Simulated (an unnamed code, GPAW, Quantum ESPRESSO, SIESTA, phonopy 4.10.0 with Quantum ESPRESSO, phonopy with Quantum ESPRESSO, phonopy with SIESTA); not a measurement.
# RbSbS3 (Pm-3m): zone-centre modes from displaced atoms

Wanted: relaxed cell and Γ modes of RbSbS3 (Pm-3m), from more than one program.

Method: DFT LDA, scalar-relativistic, plane waves, JTH PAW pseudopotentials (first level), in Quantum ESPRESSO 7.5.

The structure was built from a prototype and need not be the compound's stable phase.

## Step 1: The starting structure

The structure is cubic, space group Pm-3m (No. 221). Conventional cell: a = 4.782 Å, b = 4.782 Å, c = 4.782 Å, α = 90.00°, β = 90.00°, γ = 90.00°. Rb has 12 S at 3.38 Å nearest. Sb has 6 S at 2.39 Å nearest. Nearest to S lie 2 Sb at 2.39 Å and 4 Rb at 3.38 Å. Farther neighbours and most contacts between anions are not listed.

## Step 2: A probe with smearing

A cheap run with smearing and empty bands tells whether the crystal has a gap, which sets the smearing width and the k meshes later on.

This step: DFT LDA, scalar-relativistic, plane waves, PAW; PAW set soft_1 (unnamed code).

input.yaml

```yaml
crystal:
  lattice:
    - [4.7824, 0.0, 0.0]
    - [0.0, 4.7824, 0.0]
    - [0.0, 0.0, 4.7824]
  atoms:
    - { symbol: Rb, position: [0.0, 0.0, 0.0] }
    - { symbol: Sb, position: [0.5, 0.5, 0.5] }
    - { symbol: S, position: [0.5, 0.5, 0.0] }
    - { symbol: S, position: [0.5, 0.0, 0.5] }
    - { symbol: S, position: [0.0, 0.5, 0.5] }
kpoints:
  mp_grid: { grid: [4, 4, 4] }
hamiltonian:
  xc: lda
  pseudopotentials: { kind: paw, paw: { folder: soft_1 }, xc_functional: pbe }
scf:
  occupations: { method: gaussian, width: 0.1 }
output:
  forces: true
  stress: true
  eigenvalues: true
```

On the command line:

```console
> dft run input.yaml --threads 4 --pin off --max-ram 9216MiB --backend cpu --events-out ev --progress --plain --runs-dir out
```

Numbers of over 12 decimals in the logs are rounded to 6 here.

Output:

```text
Engine: dft, aarch64-unknown-linux-gnu
Pseudopotentials: kind: paw
Pseudopotential: Rb, paw, valence charge 9, recommended cutoff 420 eV (normal), soft_1/Rb.paw
Pseudopotential: Sb, paw, valence charge 15, recommended cutoff 420 eV (normal), soft_1/Sb.paw
Pseudopotential: S, paw, valence charge 6, recommended cutoff 420 eV (normal), soft_1/S.paw
Functional definition: SPW92
  exchange = slater_x
  correlation = pw_c
Crystal: 5 atoms, lattice volume = 109.380 Å³
Basis set: ecut = 420 eV, 2103 PW (Γ)
Bands: 26, of which v1, the nominal top of the filled ones, is band 21 counted from 1 (20 counted from 0)
Symmetry: 48 space group operations
Space group: Pm-3m (ITA 221), of the structure as read, at distance tolerance 4.8e-5 Å
k-points: 10 of 64
Non-local potential: Rb, projectors of the file, l = 0: 3, l = 1: 2, l = 2: 2
Non-local potential: Sb, projectors of the file, l = 0: 2, l = 1: 2, l = 2: 2, l = 3: 1
[...]
--- Forces (eV/Å), atoms counted from 1 ---
  atom   1  Rb    -0.00000000    -0.00000000    -0.00000000
  atom   2  Sb     0.00000000     0.00000000     0.00000000
  atom   3  S      0.00000000     0.00000000     0.00000000
  atom   4  S     -0.00000000     0.00000000     0.00000000
  atom   5  S      0.00000000     0.00000000    -0.00000000
  max |Σ_I F_I| component: 9.47e-30 eV/Å
--- Stress (GPa, compression-positive) ---
       10.981622       0.000000       0.000000
        0.000000      10.981622       0.000000
        0.000000       0.000000      10.981622
  P = ⅓ Tr σ = 10.9816 GPa (109.816 kbar)
--- Band table (eV; the first three rows and the last of 10) ---
  k-point 0: bands = [... 17 lower, 6.4174, 6.4174, 6.7765, 6.7765, 6.7765, 12.1148, 12.1148, 12.1148, ... 1 higher]
  k-point 1: bands = [... 17 lower, 6.1033, 6.1033, 6.5621, 6.5621, 6.5942, 12.4375, 12.8555, 13.2838, ... 1 higher]
  k-point 2: bands = [... 17 lower, 5.8049, 5.8049, 6.3984, 6.3984, 8.4419, 10.3154, 13.0484, 14.1543, ... 1 higher]
  k-point 9: bands = [... 17 lower, 5.9390, 7.8771, 7.8771, 7.8771, 9.1712, 9.1712, 9.1712, 12.3522, ... 1 higher]
[key lines of the parts left out:]
SCF converged after 8 iterations
Free energy (F): -12116.354795 eV
Fermi energy:    7.141979 eV
```

It took 0.72 s on 4 threads of Arm Neoverse V1, shared host; peak memory 0.34 GiB; 2.3 s of CPU time.

Worked out from the results:

```yaml
pressure: 10.98 GPa
volume_per_atom: 21.88 Å³
gap_on_the_k_mesh: 0 eV
```

No gap opens on this mesh, so smearing is kept; the start stands at 11 GPa.

## Step 3: Relaxing the cell, Quantum ESPRESSO LDA

A level has its own equilibrium cell, which is sought here; levels that aren't relaxed below take the first one's cell. Plane waves with JTH PAW potentials: the basis doesn't move with the atoms and converges with the cutoff.

This step: DFT LDA, scalar-relativistic, plane waves, JTH PAW pseudopotentials (Quantum ESPRESSO 7.5).

relax.py

```python
import os
import numpy as np
from ase.io import read, write
from ase.calculators.espresso import Espresso, EspressoProfile
from ase.constraints import FixSymmetry
from ase.optimize import BFGS
from ase.filters import FrechetCellFilter

def calculator(label):
    return Espresso(profile=EspressoProfile(command='mpirun -n 4 pw.x -nk 4', pseudo_dir=os.path.abspath('pseudo')), directory=label,
                    pseudopotentials={'Rb': 'Rb.upf', 'Sb': 'Sb.upf', 'S': 'S.upf'}, kpts=(8, 8, 8),
                    input_data=dict(ecutwfc=54.0, ecutrho=270.0, occupations='smearing', smearing='fd', degauss=0.00735, conv_thr=1e-10,
                                    mixing_beta=0.7, electron_maxstep=200, tprnfor=True, tstress=True, disk_io='none'))

atoms = read('POSCAR')
atoms.set_constraint(FixSymmetry(atoms, symprec=1e-3))
atoms.calc = calculator('relax')
opt = BFGS(FrechetCellFilter(atoms), trajectory='relax.traj')
if not opt.run(fmax=0.002, steps=80):
    raise RuntimeError('relaxation not converged')
print('cell', atoms.cell.cellpar().round(4), 'volume per atom', round(atoms.get_volume() / len(atoms), 4))
```

POSCAR

```
Rb Sb S 
 1.0000000000000000
     4.7824000000000000    0.0000000000000000    0.0000000000000000
     0.0000000000000000    4.7824000000000000    0.0000000000000000
     0.0000000000000000    0.0000000000000000    4.7824000000000000
 Rb  Sb  S  
   1   1   3
Direct
  0.0000000000000000  0.0000000000000000  0.0000000000000000
  0.5000000000000000  0.5000000000000000  0.5000000000000000
  0.5000000000000000  0.5000000000000000  0.0000000000000000
  0.5000000000000000  0.0000000000000000  0.5000000000000000
  0.0000000000000000  0.5000000000000000  0.5000000000000000
```

On the command line:

```console
> python relax.py
```

Output:

```text
[clock times left out]
Step          Energy          fmax
BFGS:    0   -12096.593270        1.431461
BFGS:    1   -12096.677249        1.290043
BFGS:    2   -12097.080631        0.187460
BFGS:    3   -12097.091693        0.029692
BFGS:    4   -12097.092101        0.000768
cell [ 5.0223  5.0223  5.0223 90.     90.     90.    ] volume per atom 25.3352
```

Step by step:

| step | energy less that of the first step (eV) | volume (Å³) |
| --- | --- | --- |
| 1 | 0.0000 | 109.38 |
| 2 | -0.0840 | 110.73 |
| 3 | -0.4874 | 123.84 |
| 4 | -0.4984 | 126.22 |
| 5 | -0.4988 | 126.68 |

| conventional cell, symmetrised | before | after | change |
| --- | --- | --- | --- |
| a (Å) | 4.782 | 5.022 | +5.0 % |
| b (Å) | 4.782 | 5.022 | +5.0 % |
| c (Å) | 4.782 | 5.022 | +5.0 % |
| volume (Å³/atom) | 21.88 | 25.34 | +15.8 % |

The relaxed structure:

```
CELL_PARAMETERS angstrom
5.02225 0.00000 0.00000
0.00000 5.02225 0.00000
0.00000 0.00000 5.02225
ATOMIC_POSITIONS crystal
Rb 0.00000 0.00000 0.00000
Sb 0.50000 0.50000 0.50000
S 0.50000 0.50000 0.00000
S 0.50000 0.00000 0.50000
S 0.00000 0.50000 0.50000
```

Worked out from the results:

- volume per atom: 25.34 Å³

The cutoff is raised for this step, since the stress converges more slowly than the forces and a low one would shrink the cell.

## Step 4: Forces on displaced atoms, Quantum ESPRESSO LDA (own cell)

At the zone centre all cells move alike, so single atoms of the unit cell are moved, by 0.01 Å along the few directions that symmetry leaves unlike.

forces.py

```python
import os
import numpy as np
from ase.io import read, write
from ase.calculators.espresso import Espresso, EspressoProfile
from glob import glob

def calculator(label):
    return Espresso(profile=EspressoProfile(command='mpirun -n 4 pw.x -nk 4', pseudo_dir=os.path.abspath('pseudo')), directory=label,
                    pseudopotentials={'Rb': 'Rb.upf', 'Sb': 'Sb.upf', 'S': 'S.upf'}, kpts=(8, 8, 8),
                    input_data=dict(ecutwfc=40.0, ecutrho=200.0, occupations='smearing', smearing='fd', degauss=0.00735, conv_thr=1e-10,
                                    mixing_beta=0.7, electron_maxstep=200, tprnfor=True, tstress=False, disk_io='none'))

forces = []
for name in sorted(glob('POSCAR-*')):
    atoms = read(name, format='vasp')
    atoms.calc = calculator(name.replace('POSCAR', 'disp'))
    forces.append(atoms.get_forces())
    print(name, 'energy', round(atoms.get_potential_energy(), 6), 'eV  largest force', round(float(abs(forces[-1]).max()), 5), 'eV/A', flush=True)
np.save('forces.npy', np.array(forces))
```

POSCAR

```
Rb Sb S 
 1.0000000000000000
     5.0222502999999987    0.0000000000000000    0.0000000000000000
     0.0000000000000000    5.0222502999999987    0.0000000000000000
     0.0000000000000000    0.0000000000000000    5.0222502999999987
 Rb  Sb  S  
   1   1   3
Direct
  0.0000000000000000  0.0000000000000000  0.0000000000000000
  0.5000000000000000  0.5000000000000000  0.5000000000000000
  0.5000000000000000  0.5000000000000000  0.0000000000000000
  0.5000000000000000  0.0000000000000000  0.5000000000000000
  0.0000000000000000  0.5000000000000000  0.5000000000000000
```

displace.py

```python
import phonopy
from phonopy.interface.calculator import read_crystal_structure, write_supercells_with_displacements

cell, info = read_crystal_structure('POSCAR', interface_mode='vasp')
ph = phonopy.Phonopy(cell, supercell_matrix=[1, 1, 1], primitive_matrix='P')
ph.generate_displacements(distance=0.01)
write_supercells_with_displacements('vasp', ph.supercell, ph.supercells_with_displacements)
ph.save('phonopy_disp.yaml')
print(len(ph.supercells_with_displacements), 'displaced supercells of', len(ph.supercell), 'atoms')
```

On the command line:

```console
> python displace.py
> python forces.py
```

Output:

```text
POSCAR-001 energy -12097.079569 eV  largest force 0.01258 eV/A
POSCAR-002 energy -12097.07956 eV  largest force 0.03462 eV/A
POSCAR-003 energy -12097.079516 eV  largest force 0.03347 eV/A
```

The largest force components lie between 0.013 and 0.035 eV/Å. The forces are taken at 40 Ry, well under the cutoff of the relaxation, so they carry a larger basis error.

## Step 5: From forces to phonons, Quantum ESPRESSO LDA (own cell)

Forces over shifts give the constants, symmetry fills in the rest, and the drift of the forces is removed so that the acoustic modes vanish at Γ.

phonons.py

```python
import numpy as np
import phonopy

ph = phonopy.load('phonopy_disp.yaml', produce_fc=False, is_nac=False)
f = np.load('forces.npy')
ph.forces = f - f.mean(axis=1, keepdims=True)
ph.produce_force_constants()
ph.symmetrize_force_constants()
ph.run_qpoints([[0, 0, 0]])
print('THz', np.round(ph.qpoints.frequencies[0], 3))
ph.set_irreps([0, 0, 0], degeneracy_tolerance=0.05)
ph.show_irreps()
```

On the command line:

```console
> python phonons.py
```

Output:

```text
THz [-2.514 -2.514 -2.514 -0.716 -0.716 -0.716 -0.    -0.     0.     2.344
  2.344  2.344  6.508  6.508  6.508]

-------------------------------
  Irreducible representations
-------------------------------
q-point: [0. 0. 0.]
Point group: m-3m
Point group at q-point: m-3m

Original rotation matrices:

     1         2         3         4         5         6
 --------  --------  --------  --------  --------  --------
  1  0  0  -1  0  0   0 -1  0   0  1  0  -1  0  0   1  0  0
  0  1  0   0 -1  0   1  0  0  -1  0  0   0 -1  0   0  1  0
  0  0  1   0  0 -1   0  0  1   0  0 -1   0  0  1   0  0 -1

     7         8         9        10        11        12
 --------  --------  --------  --------  --------  --------
  0  1  0   0 -1  0   1  0  0  -1  0  0   0 -1  0   0  1  0
 -1  0  0   1  0  0   0 -1  0   0  1  0  -1  0  0   1  0  0
  0  0  1   0  0 -1   0  0 -1   0  0  1   0  0 -1   0  0  1

    13        14        15        16        17        18
 --------  --------  --------  --------  --------  --------
 -1  0  0   1  0  0   0  1  0   0 -1  0   0  0  1   0  0 -1
  0  1  0   0 -1  0   1  0  0  -1  0  0   1  0  0  -1  0  0
  0  0 -1   0  0  1   0  0 -1   0  0  1   0  1  0   0 -1  0

    19        20        21        22        23        24
 --------  --------  --------  --------  --------  --------
  0  0  1   0  0 -1   0  0  1   0  0 -1   0  0  1   0  0 -1
  0 -1  0   0  1  0  -1  0  0   1  0  0   0  1  0   0 -1  0
  1  0  0  -1  0  0   0 -1  0   0  1  0  -1  0  0   1  0  0

    25        26        27        28        29        30
 --------  --------  --------  --------  --------  --------
  0  0 -1   0  0  1   0  0 -1   0  0  1   0  0 -1   0  0  1
  1  0  0  -1  0  0   0 -1  0   0  1  0  -1  0  0   1  0  0
  0 -1  0   0  1  0  -1  0  0   1  0  0   0  1  0   0 -1  0

    31        32        33        34        35        36
 --------  --------  --------  --------  --------  --------
  0  0 -1   0  0  1   0  1  0   0 -1  0   1  0  0  -1  0  0
[...]
37        38        39        40        41        42
 --------  --------  --------  --------  --------  --------
[...]
43        44        45        46        47        48
 --------  --------  --------  --------  --------  --------
[...]
Transformation matrix:

 1.000  0.000  0.000
 0.000  1.000  0.000
 0.000  0.000  1.000

Rotation matrices after transformation matrix:

     E         i        C4        S4       C4^2       sgh
 --------  --------  --------  --------  --------  --------
[...]
C4        S4       C4^2       sgh       C2        sgd
 --------  --------  --------  --------  --------  --------
[...]
C4^2       sgh       C2        sgd       C3        S6
 --------  --------  --------  --------  --------  --------
[...]
C2        sgd       C3        S6        C4        S4
 --------  --------  --------  --------  --------  --------
[...]
C3        S6        C2        sgd       C3        S6
 --------  --------  --------  --------  --------  --------
[...]
C4        S4        C3        S6        C4        S4
 --------  --------  --------  --------  --------  --------
[...]
0  1  0   0 -1  0   0  0  1   0  0 -1   0  0  1   0  0 -1
  1  0  0  -1  0  0   1  0  0  -1  0  0   0 -1  0   0  1  0

    C3        S6        C2        sgd       C3        S6
 --------  --------  --------  --------  --------  --------
  0 -1  0   0  1  0  -1  0  0   1  0  0   0 -1  0   0  1  0
  0  0  1   0  0 -1   0  0  1   0  0 -1   0  0 -1   0  0  1
 -1  0  0   1  0  0   0  1  0   0 -1  0   1  0  0  -1  0  0

    C2        sgd       C3        S6        C4        S4
 --------  --------  --------  --------  --------  --------
 -1  0  0   1  0  0   0  1  0   0 -1  0   1  0  0  -1  0  0
  0  0 -1   0  0  1   0  0 -1   0  0  1   0  0 -1   0  0  1
  0 -1  0   0  1  0  -1  0  0   1  0  0   0  1  0   0 -1  0

Character table:

  1 (  -2.514): T1u
    ( 3,   0.0) ( 3, 180.0) ( 1,   0.0) ( 1, 180.0) ( 1, 180.0) ( 1,   0.0)
    ( 1,   0.0) ( 1, 180.0) ( 1, 180.0) ( 1,   0.0) ( 1, 180.0) ( 1,   0.0)
    ( 1, 180.0) ( 1,   0.0) ( 1, 180.0) ( 1,   0.0) ( 0,   0.0) ( 0,   0.0)
    ( 1, 180.0) ( 1,   0.0) ( 0,   0.0) ( 0,   0.0) ( 1,   0.0) ( 1, 180.0)
    ( 0,   0.0) ( 0,   0.0) ( 1, 180.0) ( 1,   0.0) ( 0,   0.0) ( 0,   0.0)
    ( 1,   0.0) ( 1, 180.0) ( 0,   0.0) ( 0,   0.0) ( 1,   0.0) ( 1, 180.0)
    ( 0,   0.0) ( 0,   0.0) ( 1, 180.0) ( 1,   0.0) ( 0,   0.0) ( 0,   0.0)
    ( 1, 180.0) ( 1,   0.0) ( 0,   0.0) ( 0,   0.0) ( 1,   0.0) ( 1, 180.0)

  4 (  -0.716): T2u
    ( 3,   0.0) ( 3, 180.0) ( 1, 180.0) ( 1,   0.0) ( 1, 180.0) ( 1,   0.0)
    ( 1, 180.0) ( 1,   0.0) ( 1, 180.0) ( 1,   0.0) ( 1,   0.0) ( 1, 180.0)
    ( 1, 180.0) ( 1,   0.0) ( 1,   0.0) ( 1, 180.0) ( 0,   0.0) ( 0,   0.0)
    ( 1,   0.0) ( 1, 180.0) ( 0,   0.0) ( 0,   0.0) ( 1, 180.0) ( 1,   0.0)
    ( 0,   0.0) ( 0,   0.0) ( 1,   0.0) ( 1, 180.0) ( 0,   0.0) ( 0,   0.0)
    ( 1, 180.0) ( 1,   0.0) ( 0,   0.0) ( 0,   0.0) ( 1, 180.0) ( 1,   0.0)
    ( 0,   0.0) ( 0,   0.0) ( 1,   0.0) ( 1, 180.0) ( 0,   0.0) ( 0,   0.0)
    ( 1,   0.0) ( 1, 180.0) ( 0,   0.0) ( 0,   0.0) ( 1, 180.0) ( 1,   0.0)

  7 (  -0.000): T1u
[...]
10 (   2.344): T1u
[...]
13 (   6.508): T1u
    ( 3,   0.0) ( 3, 180.0) ( 1,   0.0) ( 1, 180.0) ( 1, 180.0) ( 1,   0.0)
    ( 1,   0.0) ( 1, 180.0) ( 1, 180.0) ( 1,   0.0) ( 1, 180.0) ( 1,   0.0)
    ( 1, 180.0) ( 1,   0.0) ( 1, 180.0) ( 1,   0.0) ( 0,   0.0) ( 0,   0.0)
    ( 1, 180.0) ( 1,   0.0) ( 0,   0.0) ( 0,   0.0) ( 1,   0.0) ( 1, 180.0)
    ( 0,   0.0) ( 0,   0.0) ( 1, 180.0) ( 1,   0.0) ( 0,   0.0) ( 0,   0.0)
    ( 1,   0.0) ( 1, 180.0) ( 0,   0.0) ( 0,   0.0) ( 1,   0.0) ( 1, 180.0)
    ( 0,   0.0) ( 0,   0.0) ( 1, 180.0) ( 1,   0.0) ( 0,   0.0) ( 0,   0.0)
    ( 1, 180.0) ( 1,   0.0) ( 0,   0.0) ( 0,   0.0) ( 1,   0.0) ( 1, 180.0)
```

Numbers from this step:

```yaml
highest_optical_zone_centre_mode_no_lo_to_term: 217.1 cm⁻¹
lowest_optical_zone_centre_mode: -83.86 cm⁻¹
```

No LO-TO term; unit eigenvectors of the mass-weighted matrix. The modes at Γ (shares of kinetic energy by element, %) (negative means imaginary):

| mode | frequency (cm⁻¹) | symmetry | Rb % | Sb % | S % |
| --- | --- | --- | --- | --- | --- |
| 1 | -83.9 | T1u | 3 | 41 | 56 |
| 2 | -83.9 | T1u | 3 | 41 | 56 |
| 3 | -83.9 | T1u | 3 | 41 | 56 |
| 4 | -23.9 | T2u | 0 | 0 | 100 |
| 5 | -23.9 | T2u | 0 | 0 | 100 |
| 6 | -23.9 | T2u | 0 | 0 | 100 |
| 7 | 0.0 | T1u | 28 | 40 | 32 |
| 8 | 0.0 | T1u | 28 | 40 | 32 |
| 9 | 0.0 | T1u | 28 | 40 | 32 |
| 10 | 78.2 | T1u | 69 | 7 | 24 |
| 11 | 78.2 | T1u | 69 | 7 | 24 |
| 12 | 78.2 | T1u | 69 | 7 | 24 |
| 13 | 217.1 | T1u | 0 | 12 | 88 |
| 14 | 217.1 | T1u | 0 | 12 | 88 |
| 15 | 217.1 | T1u | 0 | 12 | 88 |

Displacements in mode 3 (-83.9 cm⁻¹), the largest set to 1:
```
Rb1 -0.20  0.00  0.00
Sb2  0.62  0.00  0.00
S3  -1.00  0.00  0.00
S4  -1.00  0.00  0.00
S5   0.18  0.00  0.00
```

Displacements in mode 10 (78.2 cm⁻¹), the largest set to 1:
```
Rb1  1.00  0.00  0.00
Sb2 -0.27  0.00  0.00
S3  -0.63  0.00  0.00
S4  -0.63  0.00  0.00
S5  -0.38  0.00  0.00
```

The lowest optical mode at Γ is imaginary, 84i cm⁻¹.

## Step 6: Forces on displaced atoms, GPAW LDA dzp

Atomic orbitals (dzp) on a grid make a smaller and less complete basis than plane waves.

This step: DFT LDA, scalar-relativistic, numerical atomic orbitals (dzp), GPAW PAW setups (GPAW 26.7.0).

forces.py

```python
import os
import numpy as np
from ase.io import read, write
from gpaw import GPAW, FermiDirac
from glob import glob
from ase.parallel import parprint, world

def calculator(label):
    return GPAW(mode='lcao', basis='dzp', h=0.14, xc='LDA', kpts={'size': (8, 8, 8), 'gamma': True},
                occupations=FermiDirac(0.1), convergence={'density': 1e-7}, maxiter=200, txt=label + '.txt')

forces = []
for name in sorted(glob('POSCAR-*')):
    atoms = read(name, format='vasp')
    atoms.calc = calculator(name.replace('POSCAR', 'disp'))
    forces.append(atoms.get_forces())
    parprint(name, 'energy', round(atoms.get_potential_energy(), 6), 'eV  largest force', round(float(abs(forces[-1]).max()), 5), 'eV/A', flush=True)
if world.rank == 0:
    np.save('forces.npy', np.array(forces))
```

POSCAR is that of step 4.

displace.py is that of step 4.

On the command line:

```console
> python displace.py
> mpirun -n 4 gpaw python forces.py
```

Output:

```text
POSCAR-001 energy -20.204121 eV  largest force 0.00736 eV/A
POSCAR-002 energy -20.204097 eV  largest force 0.0428 eV/A
```

The run was cut off at its time limit.

The time allotted to this level ran out, so this level gives no phonons.

## Step 7: Displaced cells, SIESTA LDA DZP

Strictly confined atomic orbitals (DZP) keep the basis small; forces then carry an error of the basis and a ripple from the real-space grid.

This step: DFT LDA, numerical atomic orbitals (DZP), PseudoDojo norm-conserving pseudopotentials converted to PSML (SIESTA 5.4.2).

forces.py

```python
import os
import numpy as np
from ase.io import read, write
from ase.units import Rydberg
from ase.calculators.siesta import Siesta
from ase.calculators.siesta.parameters import Species
from glob import glob

def calculator(label):
    return Siesta(label='siesta', directory=label, command='mpirun -n 4 siesta < PREFIX.fdf > PREFIX.out', xc='PW92', basis_set='DZP',
                  energy_shift=0.002 * Rydberg, mesh_cutoff=800 * Rydberg, spin='non-polarized', pseudo_path=os.path.abspath('pseudo'), symlink_pseudos=True,
                  species=[Species(symbol=e, basis_set='DZP', pseudopotential=e + '.psml') for e in ['Rb', 'Sb', 'S']],
                  fdf_arguments={'kgrid.MonkhorstPack': ['8 0 0 0.0', '0 8 0 0.0', '0 0 8 0.0'], 'SCF.DM.Tolerance': 1e-6, 'MaxSCFIterations': 200, 'SCF.MustConverge': True,
                                 'ElectronicTemperature': '0.1 eV', 'SCF.Mixer.Weight': 0.2, 'SCF.Mixer.History': 8, 'Diag.ParallelOverK': True,
                                 'Grid.CellSampling': ['0.5 0.5 0.0', '0.5 0.0 0.5', '0.0 0.5 0.5']})

forces = []
for name in sorted(glob('POSCAR-*')):
    atoms = read(name, format='vasp')
    atoms.calc = calculator(name.replace('POSCAR', 'disp'))
    forces.append(atoms.get_forces())
    print(name, 'energy', round(atoms.get_potential_energy(), 6), 'eV  largest force', round(float(abs(forces[-1]).max()), 5), 'eV/A', flush=True)
np.save('forces.npy', np.array(forces))
```

POSCAR is that of step 6.

displace.py is that of step 6.

On the command line:

```console
> python displace.py
> python forces.py
```

Output:

```text
POSCAR-001 energy -4109.252387 eV  largest force 0.01537 eV/A
POSCAR-002 energy -4109.252343 eV  largest force 0.05499 eV/A
POSCAR-003 energy -4109.25229 eV  largest force 0.04939 eV/A
```

Numbers from this step:

```
net force left over, by displaced cell : 1.00e-5, 1.20e-4, 1.00e-4 eV/Å
```

The largest force components lie between 0.015 and 0.055 eV/Å.

[end of part 1 of 2]

[Host names and launcher messages were left out of these logs when they were recorded.]

[Logs are printed without paths, hosts, clocks, repeated set-up lines and the standing remarks that a program may print on its own settings, such as how far it seeks lower states.]

[Hosts, paths, dates, database ids (printed as entryN), source tags and the programs' standing remarks are cut or masked in the printed files.]
